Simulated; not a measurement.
## Ba(100): dipole of the cell against applied field, fitted and tested on a withheld row

System: Ba(100), 7 Ba in the cell. Cell as run: a = 5.020, b = 5.020, c = 33.060 Å, angles 90.0, 90.0, 90.0°, 7 atoms. From the study “How Ba(100) screens a field”.

Method: plane-wave DFT, PBE, built-in PAW; screening of a field by a metal slab. The program's warnings: xc potential rough in thin density. The atoms are held at bulk positions with the tabulated experimental lattice constant.

Results; the value marked ? is withheld:

```
applied field (V/Å)  dipole of the cell (e·Å)
               -0.1                   -0.2844
              -0.03                   -0.0853
                  0                    0.0000
               0.03                         ?
                0.1                    0.2844
               0.15                    0.4268
```

Q: What dipole of the cell should the row at applied field = 0.03 V/Å hold? Fit a suitable law to the other rows.

**Law.** In a weak field the induced dipole is proportional to the field, so the points should lie on a straight line whose intercept is the permanent dipole. In symbols, p = c0 + c1 F, with dipole of the cell in e·Å.

**Fit.** Least squares on 5 rows: the means are 0.024 for F and 0.0683 for the value; the sums about the means are Sxx = 0.04052 and Sxy = 0.115263. So c1 = Sxy/Sxx = 2.8446 and c0 = 0.0683 − c1 × 0.024 = 2.9714e-5.

```
applied field (V/Å)  computed       fit  computed − fit
               -0.1   -0.2844  -0.28443         0.00003
              -0.03   -0.0853  -0.08531         0.00001
                  0    0.0000   0.00003        -0.00003
                0.1    0.2844   0.28449        -0.00009
               0.15    0.4268   0.42672         0.00008
```

The slope, 2.84 e Å²/V, is the response of the cell; times 14.40 eV Å it is a polarisability volume α of 41 Å³. Over the cell's area of 25.2 Å², 4πα/A = 20.4 Å, which in a slab model is d (1 − 1/ε).

**Prediction.** At applied field = 0.03 V/Å the law predicts 0.08537 e·Å. The computed value is 0.0853 e·Å, within one unit of its last digit of the prediction. The row lies between fitted rows, so this is an interpolation. The miss is of the size of the rounding of the printed values.

Wall times in the study that this comes from, which may hold more runs than are used here (SCF, PBE, Ba, 7 atoms, k-mesh 10×10×1, cutoff 420 eV): 6 runs, 3.2 to 4.7 min each, on 2 threads of Arm Neoverse N1, shared host.

[Logs are printed without paths, hosts, clocks, repeated set-up lines and the standing remarks that a program may print on its own settings, such as how far it seeks lower states.]

[Hosts, paths, dates, database ids (printed as entryN), source tags and the programs' standing remarks are cut or masked in the printed files.]

[Maps of the electrostatic potential energy from the program leave out the sawtooth potential of an applied field or a dipole correction, so their vacuum need not be flat; planar profiles and work functions include it.]
